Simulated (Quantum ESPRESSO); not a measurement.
**Collinear magnetic orders of NiTe2 (Melonite) with Quantum ESPRESSO**

Aim: find out which collinear order of NiTe2 (Melonite) costs least.

Main program and level: Quantum ESPRESSO 7.5; PBEsol with U = 6 eV on Ni d (ortho-atomic projectors); plane waves with GBRV 1.5 PBEsol potentials, no spin-orbit coupling.

The database entry behind the starting cell differs from later determinations by our own check (c about 0.7 % long), so it need not match the best structure at ambient conditions.

## (1) Set-up

It takes space group P-3m1 (No. 164, trigonal). Conventional cell: a = 3.861 Å, b = 3.861 Å, c = 5.297 Å, α = 90.00°, β = 90.00°, γ = 120.00°. Nearest to Ni lie 6 Te at 2.59 Å. Te has 3 Ni at 2.59 Å nearest. Farther neighbours and most contacts between anions are not listed.

The cell comes from the Crystallography Open Database.

## (2) Run 1, typed as ferro +

The signs are those of the starting moments on the seeded atoms, the atoms that are given a moment.

Input file pw.in:

```
&CONTROL
  calculation = 'scf'
  prefix = 'pwscf'
  outdir = './tmp'
  pseudo_dir = './pseudo'
  disk_io = 'nowf'
/
&SYSTEM
  ibrav = 0
  celldm(1) = 8
  nat = 3
  ntyp = 2
  ecutwfc = 40
  ecutrho = 280
  nbnd = 23
  occupations = 'smearing'
  smearing = 'fd'
  degauss = 0.00367493
  nspin = 2
  starting_magnetization(1) = 0.1111
  starting_magnetization(2) = 0
/
&ELECTRONS
  conv_thr = 6d-09
  electron_maxstep = 150
  mixing_beta = 0.3
/
ATOMIC_SPECIES
Ni     58.6934 ni_pbesol_v1.4.uspp.F.UPF
Te    127.6000 te_pbesol_v1.uspp.F.UPF
CELL_PARAMETERS alat
   0.9120290708975    0.0000000000000    0.0000000000000
  -0.4560145354488    0.7898403443844    0.0000000000000
   0.0000000000000    0.0000000000000    1.2512349102678
ATOMIC_POSITIONS crystal
Ni      0.0000000000    0.0000000000    0.0000000000
Te      0.3333333333    0.6666666667    0.2500000000
Te      0.6666666667    0.3333333333    0.7500000000
K_POINTS automatic
6 6 6 0 0 0
HUBBARD {ortho-atomic}
U Ni-3d 6.0000
```

Launch:

```bash
OMP_NUM_THREADS=1 mpirun -n 4 pw.x -nk 4 -in pw.in > pw.out
```

The log of the run:

```text
Program PWSCF v.7.5 starts

     Message from routine setup:
     using ibrav=0 with symmetry is DISCOURAGED, use correct ibrav instead

     K-points division:     npool     =       4
     Subspace diagonalization in iterative solution of the eigenvalue problem:

     G-vector sticks info
     --------------------
     sticks:   dense  smooth     PW     G-vecs:    dense   smooth      PW
     Sum        1039     583    187                36443    15767    2621

     Using Slab Decomposition

     bravais-lattice index     =            0
     lattice parameter (alat)  =       8.0000  a.u.
     unit-cell volume          =     461.4842 (a.u.)^3
     number of atoms/cell      =            3
     number of atomic types    =            2
     number of electrons       =        30.00
     number of Kohn-Sham states=           23
     kinetic-energy cutoff     =      40.0000  Ry
     charge density cutoff     =     280.0000  Ry
     scf convergence threshold =      6.0E-09
     mixing beta               =       0.3000
     number of iterations used =            8  plain     mixing
     Exchange-correlation= SLA  PW   PSX  PSC
                           (   1   4  10   8   0   0   0)
     Hubbard projectors: ortho-atomic
     Hubbard parameters of DFT+U (Dudarev formulation) in eV:
     U(Ni-3d) =  6.0000

     Internal variables: lda_plus_u =T, lda_plus_u_kind = 0

     Internal variables: orbital_resolved =F, hub_pot_fix =F, apply_U = F

     celldm(1)=   8.000000  celldm(2)=   0.000000  celldm(3)=   0.000000
     celldm(4)=   0.000000  celldm(5)=   0.000000  celldm(6)=   0.000000

     crystal axes: (cart. coord. in units of alat)
               a(1) = (   0.912029   0.000000   0.000000 )
               a(2) = (  -0.456015   0.789840   0.000000 )
               a(3) = (   0.000000   0.000000   1.251235 )

     reciprocal axes: (cart. coord. in units 2 pi/alat)
               b(1) = (  1.096456  0.633039 -0.000000 )
               b(2) = (  0.000000  1.266079  0.000000 )
               b(3) = (  0.000000 -0.000000  0.799210 )

     PseudoPot. # 1 for Ni read from file:
     ni_pbesol_v1.4.uspp.F.UPF
     Pseudo is Ultrasoft + core correction, Zval = 18.0
     Generated by new atomic code, or converted to UPF format
     Using radial grid of  865 points,  6 beta functions with:
                l(1) =   0
                l(2) =   0
                l(3) =   1
                l(4) =   1
                l(5) =   2
                l(6) =   2
     Q(r) pseudized with 10 coefficients,  rinner =    0.980   0.980   0.980
                                                       0.980   0.980

     PseudoPot. # 2 for Te read from file:
     te_pbesol_v1.uspp.F.UPF
     Pseudo is Ultrasoft + core correction, Zval =  6.0
     Generated by new atomic code, or converted to UPF format
     Using radial grid of  891 points,  5 beta functions with:
                l(1) =   0
                l(2) =   0
                l(3) =   1
                l(4) =   1
                l(5) =   2
     Q(r) pseudized with  6 coefficients,  rinner =    1.800   1.800   1.800
                                                       1.800   1.800

     atomic species   valence    mass     pseudopotential
     Ni               18.00    58.69340     Ni( 1.00)
     Te                6.00   127.60000     Te( 1.00)

     Starting magnetic structure
     atomic species   magnetization
     Ni              0.111
     Te              0.000

     12 Sym. Ops., with inversion, found

   Cartesian axes

     site n.     atom                  positions (alat units)
         1        Ni     tau(   1) = (   0.0000000   0.0000000   0.0000000  )
         2        Te     tau(   2) = (  -0.0000000   0.5265602   0.3128087  )
         3        Te     tau(   3) = (   0.4560145   0.2632801   0.9384262  )

     number of k points=    34  Fermi-Dirac smearing, width (Ry)=  0.0037
                       cart. coord. in units 2pi/alat
        k(    1) = (   0.0000000   0.0000000   0.0000000), wk =   0.0046296
        k(    2) = (   0.0000000   0.0000000   0.1332017), wk =   0.0092593
        k(    3) = (   0.0000000   0.0000000   0.2664035), wk =   0.0092593
        k(    4) = (   0.0000000   0.0000000  -0.3996052), wk =   0.0046296
        k(    5) = (   0.0000000   0.2110131   0.0000000), wk =   0.0277778
        [... 29 further k-points ...]

     Dense  grid:    36443 G-vectors     FFT dimensions: (  40,  40,  54)

     Smooth grid:    15767 G-vectors     FFT dimensions: (  30,  30,  45)

     Check: negative core charge=   -0.000002
     Generating pointlists ...
     new r_m :   0.2526 (alat units)  2.0211 (a.u.) for type    1
     new r_m :   0.2526 (alat units)  2.0211 (a.u.) for type    2

     Initial potential from superposition of free atoms

     starting charge      27.9996, renormalised to      30.0000

     STARTING HUBBARD OCCUPATIONS:

     =================== HUBBARD OCCUPATIONS ===================
     ------------------------ ATOM    1 ------------------------
     Tr[ns(  1)] (up, down, total) =   5.00000  3.00000  8.00000
     Atomic magnetic moment for atom   1 =   2.00000
     [... lines left out ...]
     Number of occupied Hubbard levels =    8.0000

     Atomic wfc used for Hubbard projectors are orthogonalized

     Starting wfcs are   21 randomized atomic wfcs +    2 random wfcs

     Self-consistent Calculation

     iteration #  1     ecut=    40.00 Ry     beta= 0.30
     Davidson diagonalization with overlap
     ethr =  1.00E-02,  avg # of iterations =  6.1

     =================== HUBBARD OCCUPATIONS ===================
     ------------------------ ATOM    1 ------------------------
     Tr[ns(  1)] (up, down, total) =   2.00610  0.49622  2.50233
     Atomic magnetic moment for atom   1 =   1.50988
     [... lines left out ...]
     Number of occupied Hubbard levels =    2.5023

     total energy              =    -382.64943781 Ry
     estimated scf accuracy    <      37.66231523 Ry

     total magnetization       =     1.62 Bohr mag/cell
     absolute magnetization    =     1.81 Bohr mag/cell

     iteration #  2     ecut=    40.00 Ry     beta= 0.30
     Davidson diagonalization with overlap
     ethr =  1.00E-02,  avg # of iterations =  3.0

     total energy              =    -394.89398044 Ry
     estimated scf accuracy    <      22.69205957 Ry

     total magnetization       =     0.06 Bohr mag/cell
     absolute magnetization    =     0.15 Bohr mag/cell

     iteration #  3     ecut=    40.00 Ry     beta= 0.30
     Davidson diagonalization with overlap
     ethr =  1.00E-02,  avg # of iterations =  2.0

     total energy              =    -394.90054941 Ry
     estimated scf accuracy    <       5.73132135 Ry

     total magnetization       =     0.15 Bohr mag/cell
     absolute magnetization    =     0.16 Bohr mag/cell

     [... further iterations left out ...]

     iteration # 20     ecut=    40.00 Ry     beta= 0.30
     Davidson diagonalization with overlap
     ethr =  7.10E-10,  avg # of iterations =  2.9

     total energy              =    -395.79383771 Ry
     estimated scf accuracy    <       0.00000005 Ry

     total magnetization       =     0.23 Bohr mag/cell
     absolute magnetization    =     0.51 Bohr mag/cell

     iteration # 21     ecut=    40.00 Ry     beta= 0.30
     Davidson diagonalization with overlap
     ethr =  1.71E-10,  avg # of iterations =  2.1

     total energy              =    -395.79383757 Ry
     estimated scf accuracy    <       0.00000001 Ry

     total magnetization       =     0.22 Bohr mag/cell
     absolute magnetization    =     0.51 Bohr mag/cell

     iteration # 22     ecut=    40.00 Ry     beta= 0.30
     Davidson diagonalization with overlap
     ethr =  4.15E-11,  avg # of iterations =  3.3

     total energy              =    -395.79383792 Ry
     estimated scf accuracy    <       0.00000003 Ry

     total magnetization       =     0.22 Bohr mag/cell
     absolute magnetization    =     0.51 Bohr mag/cell

     iteration # 23     ecut=    40.00 Ry     beta= 0.30
     Davidson diagonalization with overlap
     ethr =  4.15E-11,  avg # of iterations =  2.5

     Magnetic moment per site  (integrated on atomic sphere of radius R)
     atom   1 (R=0.253)  charge= 17.0213  magn=  0.3487
     atom   2 (R=0.253)  charge=  2.7980  magn= -0.0333
     atom   3 (R=0.253)  charge=  2.7980  magn= -0.0333

     End of self-consistent calculation

     =================== HUBBARD OCCUPATIONS ===================
     ------------------------ ATOM    1 ------------------------
     Tr[ns(  1)] (up, down, total) =   4.60749  4.25807  8.86557
     Atomic magnetic moment for atom   1 =   0.34942
     [... lines left out ...]
     Number of occupied Hubbard levels =    8.8656

     [... lines left out ...]
     the Fermi energy is     9.2681 ev

!    total energy              =    -395.79383801 Ry
     estimated scf accuracy    <          1.8E-09 Ry
     smearing contrib. (-TS)   =      -0.00081534 Ry
     internal energy E=F+TS    =    -395.79302267 Ry

     The total energy is F=E-TS. E is the sum of the following terms:
     one-electron contribution =    -346.37732152 Ry
     hartree contribution      =     186.76641836 Ry
     xc contribution           =     -64.07938727 Ry
     ewald contribution        =    -172.29741308 Ry
     Hubbard energy            =       0.19468084 Ry

     total magnetization       =     0.22 Bohr mag/cell
     absolute magnetization    =     0.51 Bohr mag/cell

     convergence has been achieved in  23 iterations

=------------------------------------------------------------------------------=
   JOB DONE.
=------------------------------------------------------------------------------=
```

Elapsed: 26 s, on 4 MPI ranks of Arm Neoverse V2, shared host; peak memory 0.44 GiB.

Spin moment in the atom's sphere by atom:

```
atom  spin moment in the atom's sphere (μB)
 Ni1                                  0.349
 Te2                                 -0.033
 Te3                                 -0.033
```

Read from the output:

```
smearing term TS       : 0.01109 eV
magnetization          : 0.223 μB
absolute magnetization : 0.507 μB
final state            : ferromagnetic
```

[end of part 1 of 2]

[Logs and program files are shortened in this print: banners, set-up blocks, solver, clock and traceback lines can be left out without a mark of their own.]

[Logs are printed without paths, hosts, clocks, repeated set-up lines and the standing remarks that a program may print on its own settings, such as how far it seeks lower states.]

[Hosts, paths, dates, database ids (printed as entryN), source tags and the programs' standing remarks are cut or masked in the printed files.]

[Where a cell is said to come from a database of computed structures, the database is the Materials Project.]
